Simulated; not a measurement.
# Phonon-limited resistivity of AgAu in the L10 ordering, part 3 of 4

Each step names its level of theory.

So far, coupling constant λ: step 6 (electron–phonon run: q 2×2×1, k 6×6×4, scattering 8×8×8) 0.157; step 7 (k-mesh 8×8×6, scattering mesh 12×12×8, q mesh 2×2×2) 0.157. Also log mean phonon energy ħω_log (meV): step 6 11.4; step 7 10.8.

The structure was built from a prototype and need not be the compound's stable phase.

### 8. Relaxing tightly for phonons (LDA+D3(BJ), PAW)

The cell is relaxed again with the dispersion correction, whose damping is borrowed from another functional; in a dense metal this tests the correction and need not improve the cell.

This step: DFT LDA+D3(BJ), scalar-relativistic, plane waves, PAW.

input.yaml

```yaml
crystal:
  lattice:
    - [2.8090474696, 0.0, 0.0]
    - [0.0, 2.8090474696, 0.0]
    - [0.0, 0.0, 4.1152976376]
  atoms:
    - { symbol: Ag, position: [0.0, 0.0, 0.0] }
    - { symbol: Au, position: [0.5, 0.5, 0.5] }
kpoints:
  mp_grid: { grid: [10, 10, 8] }
hamiltonian:
  xc: lda
  dispersion: d3bj
scf:
  occupations: { method: methfessel_paxton, width: 0.2 }
output:
  forces: true
  stress: true
  eigenvalues: true
relax:
  adjacent_minimum: "off"
  f_tol: 0.001
  max_steps: 60
  cell: { stress_tol: 0.01 }
```

Command:

```console
> dft run input.yaml --threads 4 --pin off --max-ram 8192MiB --backend cpu --events-out ev --progress --plain --runs-dir out
```

Numbers of over 12 decimals in the logs are rounded to 6 here.

What it wrote:

```text
[the first part of the log is left out]
  E_vxc        = -512.314772  (∫ρ·V_xc dr)
  E_paw        = -13193.394063  (= ΣΔE_a)
  E_vpaw       = -779.654195  (= ΣTr[D̂ρ^β])
  E_aug_tail   = 0.001487  (compensation charges beyond the density's cutoff)
  E_ewald      = -6007.857728
  E_disp       = -1.372200  (pairwise vdW)
  E_core_change = 1.247525  (= ΣΔE_core)
  E_smearing   = -0.001868  (= −TS)
  E_closure    = -0.000000  (closes the sum)
  Σ components = -20324.563865   (vs F -20324.563865, Δ=0.00e0)
[...]
--- Stress (GPa, compression-positive) ---
        0.000723      -0.000000       0.000000
       -0.000000       0.000723      -0.000000
        0.000000      -0.000000      -0.001167
  P = ⅓ Tr σ = 0.0001 GPa (0.001 kbar)
--- Band table (eV; the first three rows and the last of 105) ---
[...]
--- Relaxed structure (6 steps of the walk, 5 accepted, 2 SCFs on fresh bases) ---
[...]
cell:  # Å, volume = 31.2137 Å³
    - [2.777142, 0, 0]
    - [0, 2.777142, 0]
    - [0, 0, 4.047149]
  atoms:
    - { symbol: Ag, position: [0, 0, 0] }
    - { symbol: Au, position: [0.5, 0.5, 0.5] }
```

Run time: 6.8 s. Hardware: 4 threads of Intel Xeon Platinum 8375C at 2.90GHz (Ice Lake), shared host; peak memory 0.46 GiB; 24 s of CPU time.

Step by step:

| step | energy less that of the first step (eV) | largest force component (eV/Å) | pressure (GPa) | volume (Å³) |
| --- | --- | --- | --- | --- |
| 1 | 0.0000 | 0.0000 | -6.73 | 32.47 |
| 2 | 0.0404 | 0.0000 | 13.26 | 29.44 |
| 3 | -0.0274 | 0.0000 | -1.01 | 31.38 |
| 4 | -0.0280 | 0.0000 | -0.01 | 31.22 |
| 5 | -0.0280 | 0.0000 | 0.00 | 31.21 |
| 6 | -0.0277 | 0.0000 | 0.01 | 31.21 |
| 7 | -0.0277 | 0.0000 | 0.00 | 31.21 |
| 8 | -0.0277 | 0.0000 | 0.00 | 31.21 |

The log counts 2 steps on a newly chosen plane-wave basis, not all of them marked here; energy and pressure can jump at such steps. Relaxation step 2 was tried and not accepted.

| conventional cell, symmetrised | before | after | change |
| --- | --- | --- | --- |
| a (Å) | 2.809 | 2.777 | -1.1 % |
| b (Å) | 2.809 | 2.777 | -1.1 % |
| c (Å) | 4.115 | 4.047 | -1.7 % |
| volume (Å³/atom) | 16.24 | 15.61 | -3.9 % |

Final coordinates:

```cif
data_structure
_symmetry_space_group_name_H-M 'P 1'
_symmetry_Int_Tables_number 1
_cell_length_a 2.7771
_cell_length_b 2.7771
_cell_length_c 4.0471
_cell_angle_alpha 90.000
_cell_angle_beta 90.000
_cell_angle_gamma 90.000
_cell_volume 31.21
loop_
_atom_site_label
_atom_site_type_symbol
_atom_site_fract_x
_atom_site_fract_y
_atom_site_fract_z
_atom_site_occupancy
Ag1 Ag 0.00000 0.00000 0.00000 1
Au2 Au 0.50000 0.50000 0.50000 1
```

This step gave:

```yaml
pressure: 9.29e-5 GPa
volume_per_atom: 15.61 Å³
```

The largest force is now zero by symmetry and the largest stress component 0.0012 GPa, small enough for phonons.

### 9. Resistivity: D3(BJ) dispersion

A dispersion correction changes the cell and the soft modes.

input.yaml

```yaml
crystal:
  lattice:
    - [2.7771422571, 0.0, 0.0]
    - [0.0, 2.7771422571, 0.0]
    - [0.0, 0.0, 4.0471488951]
  atoms:
    - { symbol: Ag, position: [0.0, 0.0, 0.0] }
    - { symbol: Au, position: [0.5, 0.5, 0.5] }
kpoints:
  mp_grid: { grid: [6, 6, 4] }
hamiltonian:
  xc: lda
  dispersion: d3bj
scf:
  occupations: { method: methfessel_paxton, width: 0.2 }
output:
  eigenvalues: true
phonons:
  method: dfpt
  qmesh: [2, 2, 1]
  temperatures: { t_max: 1000, t_step: 50 }
  qpath:
    path:
      - [[0.0, 0.0, 0.0], [0.0, 0.5, 0.0], [0.5, 0.5, 0.0], [0.0, 0.0, 0.0], [0.0, 0.0, 0.5], [0.0, 0.5, 0.5], [0.5, 0.5, 0.5], [0.0, 0.0, 0.5]]
      - [[0.0, 0.5, 0.0], [0.0, 0.5, 0.5]]
      - [[0.5, 0.5, 0.0], [0.5, 0.5, 0.5]]
    npoints: 10
  electrical_resistivity:
    mesh: [12, 12, 8]
    temperatures: [20.0, 50.0, 77.0, 100.0, 150.0, 200.0, 300.0, 400.0, 600.0, 800.0]
  electron_occupations: "off"
```

What it wrote:

```text
Warning: the engine holds no damping parameters fitted to this dispersion correction and functional, so the run takes those fitted to pbe (hamiltonian.dispersion, under Limitations)
[...]
Crystal: 2 atoms, lattice volume = 31.214 Å³
Basis set: ecut = 420 eV, 617 PW (Γ), exchange–correlation on 40×40×60 points (8 copies of the dense FFT grid, shifted against one another)
Bands: 23, of which v1, the nominal top of the filled ones, is band 19 counted from 1 (18 counted from 0)
Symmetry: 16 space group operations
k-points: 30 of 144
[...]
SCF iter   1: F=—  HF=-20324.531737 eV  |F-HF|=—  |Δ(HF+E_count)|=         —  Δρ=1.15e-2  dr2=3.29e-2  ethr=1.77e-3  ⟨swp⟩=4.2  Hψ=2496  notcnv=0
[...]
SCF iter   8: F=-20324.521037 eV  HF=-20324.521037 eV  |F-HF|=0.00e0  |Δ(HF+E_count)|=  7.28e-12  S|Δr|=    0.00e0  Δρ=4.93e-8  dr2=3.10e-13  ethr=1.00e-12  ⟨swp⟩=5.6  Hψ=2880  notcnv=0
SCF 1 converged in 8 iterations: F = -20324.521037 eV  dr2 = 3.10e-13
[...]
SCF iter   1: F=—  HF=-20324.531737 eV  |F-HF|=—  |Δ(HF+E_count)|=         —  Δρ=1.15e-2  dr2=3.29e-2  ethr=1.77e-3  ⟨swp⟩=4.2  Hψ=2496  notcnv=0
[...]
SCF iter   8: F=-20324.521037 eV  HF=-20324.521037 eV  |F-HF|=3.64e-12  |Δ(HF+E_count)|=  7.28e-12  S|Δr|=    0.00e0  Δρ=4.93e-8  dr2=3.22e-13  ethr=1.00e-12  ⟨swp⟩=2.8  Hψ=1435  notcnv=0
SCF 2 converged in 8 iterations: F = -20324.521037 eV  dr2 = 3.22e-13
[...]
SCF converged after 8 iterations
[...]
Free energy (F): -20324.521037 eV
[...]
Internal energy: -20324.521566 eV  (E = F + TS)
E sigma→0 (E₀):  -20324.521169 eV
Entropy (-TS):   0.000530 eV (0.265 meV/atom)
Fermi energy:    20.949558 eV
[...]
--- Band table (eV; the first three rows and the last of 30) ---
  k-point 0: bands = [... 15 lower, 17.3298, 18.5394, 18.7745, 18.7745, 21.6498, 27.5231, 31.8831, 31.8831]
  k-point 1: bands = [... 15 lower, 17.4317, 18.2201, 18.2201, 18.4192, 18.9408, 31.3292, 33.2192, 33.2192]
  k-point 2: bands = [... 15 lower, 16.8756, 17.3219, 17.3219, 17.5666, 18.2661, 36.0134, 36.0134, 36.0439]
  k-point 29: bands = [... 15 lower, 17.3899, 18.3558, 19.4044, 26.5933, 26.7688, 26.7688, 27.8630, 27.8630]
[...]
ASR residual: 2.879e-5 → 0.000e0 eV/Å²; symmetrization residual: 3.473e-8 eV/Å²
  pairwise dispersion correction: d3bj (s6 = 1.0, s8 = 0.7875, a1 = 0.4289, a2_bohr = 4.4407), with the weights of each atom's references fixed at the reference crystal's, and the forces and stress that the weights' published response gives there kept as a pressure on the atom's counted neighbours (hamiltonian.dispersion)
  ASR residual per site (eV/Å²): 1.89e-5 2.88e-5
  Γ frequencies (cm⁻¹): 0.00 0.00 0.00 108.01 108.01 193.56
--- Phonons (arbitrary-q DFPT): 3 irreducible q on the 2×2×1 mesh ---
[...]
interpolated dispersion: 93 rows × 6 modes
[...]
--- Electrical resistivity: potentials and phonons of a 2×2×1 supercell ---
[...]
at the Fermi level of each mesh (of a tensor a third of its trace):
[...]
12×12×8                     0.2702              7.5176    0.1223    0.1244          12.457
          6×6×4                     0.2867              6.5376    0.1287    0.1412          12.694
  resistivity on the deck's mesh, µΩ·cm:
[...]
20.00     5.6421e-3              no     6.1803e-3     6.1803e-3     4.5655e-3       1.0770e-2         8.5298e-3
     50.00     1.6879e-1              no     1.8229e-1     1.8229e-1     1.4181e-1       2.1379e-1         1.8362e-1
     77.00     4.4378e-1              no     4.8332e-1     4.8332e-1     3.6469e-1       4.9672e-1         4.5928e-1
    100.00     6.8913e-1              no     7.5355e-1     7.5355e-1     5.6027e-1       7.4401e-1         7.0390e-1
    150.00      1.1979e0              no      1.3146e0      1.3146e0     9.6449e-1        1.2669e0          1.2132e0
    200.00      1.6784e0              no      1.8448e0      1.8448e0      1.3456e0        1.7703e0          1.6959e0
    300.00      2.5963e0              no      2.8589e0      2.8589e0      2.0710e0        2.7384e0          2.6199e0
    400.00      3.4792e0              no      3.8372e0      3.8372e0      2.7632e0        3.6731e0          3.5096e0
    600.00      5.1909e0              no      5.7377e0      5.7377e0      4.0971e0        5.4804e0          5.2363e0
    800.00      6.8567e0              no      7.5899e0      7.5899e0      5.3902e0        7.2347e0          6.9187e0
[...]
vibrations of 4 cells: unjudged by the run; compare a larger repeat
[...]
```

It took 31 s on 4 threads; peak memory 0.69 GiB.

This step gave:

```yaml
zero_point_energy: 0.04568 eV/cell
highest_frequency_solved_or_plainly_interpolated: 196.3 cm⁻¹
debye_temperature_second_moment: 238 K
resistivity_at_300_k: 2.596 μΩ cm, mean of the axes
coupling_constant_lambda: 0.1223
density_of_states_at_the_fermi_level: 0.2702 states/eV a spin and cell
log_mean_phonon_energy_omega_log: 12.46 meV
transport_coupling_constant_lambda_tr: 0.1225, 0.1225, 0.1283 (xx, yy, zz)
drude_plasma_energy: 7.003, 7.003, 8.453 eV (xx, yy, zz)
resistivity_times_mean_free_path: 12.16, 12.16, 9.548 × 10⁻¹⁶ Ω m² (xx, yy, zz)
second_moment_phonon_energy_omega: 14.09 meV, from the broadened α²F curve
coupling_lambda_by_branch: 0.0332, 0.0247, 0.0252, 0.0173, 0.0133, 0.00861 (branches by rank of frequency)
```

Phonon-limited, linearised Boltzmann equation on a 12x12x8 mesh. Table of resistivity by temperature; values in μΩ cm:

| temperature (K) | along x | along z |
| --- | --- | --- |
| 20 | 0.00618 | 0.00457 |
| 50 | 0.182 | 0.142 |
| 77 | 0.483 | 0.365 |
| 100 | 0.754 | 0.560 |
| 150 | 1.31 | 0.965 |
| 200 | 1.84 | 1.35 |
| 300 | 2.86 | 2.07 |
| 400 | 3.84 | 2.76 |
| 600 | 5.74 | 4.10 |
| 800 | 7.59 | 5.39 |

Some states were left unconverged by the eigensolver. By its own test the run is not converged in the mesh. λ = 0.122 and 2.60 μΩ cm at 300 K, against 0.157 and 4.26 in the run with q 2×2×1, k 6×6×4, scattering 8×8×8 (-22.2 % and -39.0 %). N(E_F) moves by -14.4 % and the coupling-weighted phonon energy by +10.3 %; λ goes as N/ω², which would give -29.7 % if the matrix elements stayed. The run's own test puts 76 % between its two finest meshes on the component of the resistivity at 300 K that moves most, more than that change. Other meshes differ between these two runs as well, so not all of this comes from the named setting.

### 10. Tight relaxation (LDA, JTH PAW)

The cell is relaxed at this level, with tight thresholds.

This step: DFT LDA, scalar-relativistic, plane waves, JTH PAW.

input.yaml

```yaml
crystal:
  lattice:
    - [2.8090474696, 0.0, 0.0]
    - [0.0, 2.8090474696, 0.0]
    - [0.0, 0.0, 4.1152976376]
  atoms:
    - { symbol: Ag, position: [0.0, 0.0, 0.0] }
    - { symbol: Au, position: [0.5, 0.5, 0.5] }
kpoints:
  mp_grid: { grid: [10, 10, 8] }
hamiltonian:
  xc: lda
  pseudopotentials: { kind: paw, source: jth }
scf:
  occupations: { method: methfessel_paxton, width: 0.2 }
output:
  forces: true
  stress: true
  eigenvalues: true
  write_density: true
  write_potential: true
  elf: true
  volumetric_format: npy
relax:
  adjacent_minimum: "off"
  f_tol: 0.001
  max_steps: 60
  cell: { stress_tol: 0.01 }
```

What it wrote:

```text
[the first part of the log is left out]
  E_hartree    = 248.291984
  E_xc         = -611.888499
  E_vxc        = -437.097774  (∫ρ·V_xc dr)
  E_paw        = -12856.672549  (= ΣΔE_a)
  E_vpaw       = -62.862154  (= ΣTr[D̂ρ^β])
  E_aug_tail   = -0.000003  (compensation charges beyond the density's cutoff)
  E_ewald      = -1986.340852
  E_smearing   = -0.002531  (= −TS)
  E_closure    = -0.000000  (closes the sum)
  Σ components = -14963.349667   (vs F -14963.349667, Δ=0.00e0)
[...]
--- Stress (GPa, compression-positive) ---
        0.002087      -0.000000       0.000000
       -0.000000       0.002087       0.000000
        0.000000       0.000000      -0.003417
  P = ⅓ Tr σ = 0.0003 GPa (0.003 kbar)
--- Band table (eV; the first three rows and the last of 105) ---
[...]
--- Relaxed structure (6 steps of the walk, 6 accepted, 1 SCFs on fresh bases) ---
[...]
cell:  # Å, volume = 32.5223 Å³
    - [2.818230, 0, 0]
    - [0, 2.818230, 0]
    - [0, 0, 4.094765]
  atoms:
    - { symbol: Ag, position: [0, 0, 0] }
    - { symbol: Au, position: [0.5, 0.5, 0.5] }
```

Wall time 18 s (4 threads); peak memory 0.71 GiB.

Step by step:

| step | energy less that of the first step (eV) | largest force component (eV/Å) | pressure (GPa) | volume (Å³) |
| --- | --- | --- | --- | --- |
| 1 | 0.0000 | 0.0000 | 0.24 | 32.47 |
| 2 | 0.0000 | 0.0000 | -0.32 | 32.58 |
| 3 | -0.0001 | 0.0000 | -0.07 | 32.53 |
| 4 | -0.0001 | 0.0000 | 0.02 | 32.52 |
| 5 | -0.0002 | 0.0000 | 0.00 | 32.52 |
| 6 | -0.0002 | 0.0000 | 0.00 | 32.52 |
| 7 | -0.0002 | 0.0000 | 0.00 | 32.52 |

The log counts 1 steps on a newly chosen plane-wave basis, not all of them marked here; energy and pressure can jump at such steps.

| conventional cell, symmetrised | before | after | change |
| --- | --- | --- | --- |
| a (Å) | 2.809 | 2.818 | +0.3 % |
| b (Å) | 2.809 | 2.818 | +0.3 % |
| c (Å) | 4.115 | 4.095 | -0.5 % |
| volume (Å³/atom) | 16.24 | 16.26 | +0.2 % |

Final coordinates:

```xyz
2
Lattice="2.8182 0.0000 0.0000 0.0000 2.8182 0.0000 0.0000 0.0000 4.0948" Properties=species:S:1:pos:R:3 pbc="T T T"
Ag    0.0000    0.0000    0.0000
Au    1.4091    1.4091    2.0474
```

This step gave:

```
pressure        : 2.52e-4 GPa
volume per atom : 16.26 Å³
```

Valence density in the ac plane at fractional y = 0.500, with atoms of Au within 0.2 Å of it. It is the smooth field of the valence electrons, not physical close to the nuclei.

Ten even steps from '_' (0.1 e/Å³) to '@' (3.4 e/Å³):
```
______________________________
______________________________
______________________________
______________________________
____________........__________
________..::::----::::..______
______..::--++++++++--::..____
____..::==++########++==::..__
____..--++##%%%%%%%%##++--..__
____..--++##%%@@@@%%##++--..__
____..--++##%%@@@@%%##++--..__
____..--++##%%%%%%%%##++--..__
____..::==++########++==::..__
______..::--++++++++--::..____
________..::::----::::..______
____________........__________
______________________________
______________________________
______________________________
______________________________
______________________________
```
Columns run along a (2.8 Å), rows up along c (4.1 Å). Atoms in or near the plane, at fractional coordinates: Au at (0.50, 0.50).

Electrostatic potential energy in the ac plane at fractional y = 0.500, with atoms of Au within 0.2 Å of it. With pseudopotentials it is smooth inside the atoms' cores, unlike the true potential.

Values in eV, 20 rows by 15 columns, each cell a mean:
```
 15  15  16  17  17  18  19  19  19  19  18  17  17  16  15
 16  16  16  17  17  18  18  18  18  18  18  17  17  16  16
 17  17  17  17  17  17  17  17  17  17  17  17  17  17  17
 17  17  17  17  16  15  14  14  14  14  15  16  17  17  17
 18  17  17  15  13  11   9   7   7   9  11  13  15  17  17
 17  17  15  13   8   3  -2  -5  -5  -2   3   8  13  15  17
 17  16  13   8   0  -9 -15 -19 -19 -15  -9   0   8  13  16
 16  15  11   2  -9 -19 -27 -31 -31 -27 -19  -9   2  11  15
 15  14   9  -2 -15 -26 -34 -37 -37 -34 -26 -15  -2   9  14
 15  13   8  -4 -17 -28 -37 -37 -37 -37 -28 -17  -4   8  13
 15  14   8  -2 -15 -26 -35 -37 -37 -35 -26 -15  -2   8  14
 16  15  11   2  -9 -19 -27 -31 -31 -27 -19  -9   2  11  15
 17  16  13   8  -1  -9 -16 -20 -20 -16  -9  -1   8  13  16
 17  17  15  12   8   2  -3  -6  -6  -3   2   8  12  15  17
 18  17  17  15  13  11   8   7   7   8  11  13  15  17  17
 17  17  17  17  16  15  14  14  14  14  15  16  17  17  17
 17  17  17  17  17  17  17  17  17  17  17  17  17  17  17
 16  16  16  17  17  18  18  18  18  18  18  17  17  16  16
 15  15  16  17  17  18  19  19  19  19  18  17  17  16  15
 15  15  16  17  17  18  19  19  19  19  18  17  17  16  15
```
Columns run along a (2.8 Å; values clipped at the 3rd and 97th percentile), rows up along c (4.1 Å). Atoms in or near the plane, at fractional coordinates: Au at (0.50, 0.50).

ELF in the ac plane at fractional y = 0.500, with atoms of Au within 0.2 Å of it. It is the smooth field of the valence electrons, not physical close to the nuclei.

Values, 20 rows by 15 columns, each cell a mean:
```
0.17 0.17 0.17 0.16 0.16 0.15 0.14 0.14 0.14 0.14 0.15 0.16 0.16 0.17 0.17
0.17 0.17 0.17 0.17 0.17 0.17 0.17 0.17 0.17 0.17 0.17 0.17 0.17 0.17 0.17
0.18 0.18 0.18 0.18 0.19 0.20 0.21 0.22 0.22 0.21 0.20 0.19 0.18 0.18 0.18
0.19 0.19 0.20 0.21 0.23 0.25 0.27 0.28 0.28 0.27 0.25 0.23 0.21 0.20 0.19
0.21 0.21 0.22 0.25 0.28 0.31 0.33 0.34 0.34 0.33 0.31 0.28 0.25 0.22 0.21
0.22 0.23 0.25 0.29 0.33 0.34 0.32 0.31 0.31 0.32 0.34 0.33 0.29 0.25 0.23
0.23 0.24 0.27 0.32 0.32 0.27 0.20 0.16 0.16 0.20 0.27 0.32 0.32 0.27 0.24
0.24 0.26 0.30 0.32 0.25 0.14 0.07 0.04 0.04 0.07 0.14 0.25 0.32 0.30 0.26
0.25 0.27 0.31 0.30 0.18 0.06 0.01 0.01 0.01 0.01 0.06 0.18 0.30 0.31 0.27
0.25 0.27 0.32 0.29 0.15 0.04 0.00 0.01 0.01 0.00 0.04 0.15 0.29 0.32 0.27
0.25 0.27 0.31 0.30 0.18 0.06 0.01 0.01 0.01 0.01 0.06 0.18 0.30 0.31 0.27
0.24 0.26 0.30 0.32 0.25 0.14 0.06 0.03 0.03 0.06 0.14 0.25 0.32 0.30 0.26
0.23 0.24 0.28 0.32 0.32 0.26 0.19 0.16 0.16 0.19 0.26 0.32 0.32 0.28 0.24
0.22 0.23 0.25 0.29 0.33 0.34 0.32 0.30 0.30 0.32 0.34 0.33 0.29 0.25 0.23
0.21 0.21 0.22 0.25 0.28 0.31 0.33 0.34 0.34 0.33 0.31 0.28 0.25 0.22 0.21
0.19 0.19 0.20 0.21 0.23 0.26 0.27 0.28 0.28 0.27 0.26 0.23 0.21 0.20 0.19
0.18 0.18 0.18 0.19 0.19 0.21 0.22 0.22 0.22 0.22 0.21 0.19 0.19 0.18 0.18
0.17 0.17 0.17 0.17 0.17 0.17 0.17 0.17 0.17 0.17 0.17 0.17 0.17 0.17 0.17
0.17 0.17 0.17 0.16 0.16 0.15 0.15 0.14 0.14 0.15 0.15 0.16 0.16 0.17 0.17
0.17 0.17 0.16 0.16 0.15 0.14 0.14 0.13 0.13 0.14 0.14 0.15 0.16 0.16 0.17
```
Columns run along a (2.8 Å), rows up along c (4.1 Å). Atoms in or near the plane, at fractional coordinates: Au at (0.50, 0.50).

The largest force is now zero by symmetry and the largest stress component 0.0034 GPa, small enough for phonons.

[end of part 3 of 4]

[Logs are printed without paths, hosts, clocks, repeated set-up lines and the standing remarks that a program may print on its own settings, such as how far it seeks lower states.]

[Hosts, paths, dates, database ids (printed as entryN), source tags and the programs' standing remarks are cut or masked in the printed files.]
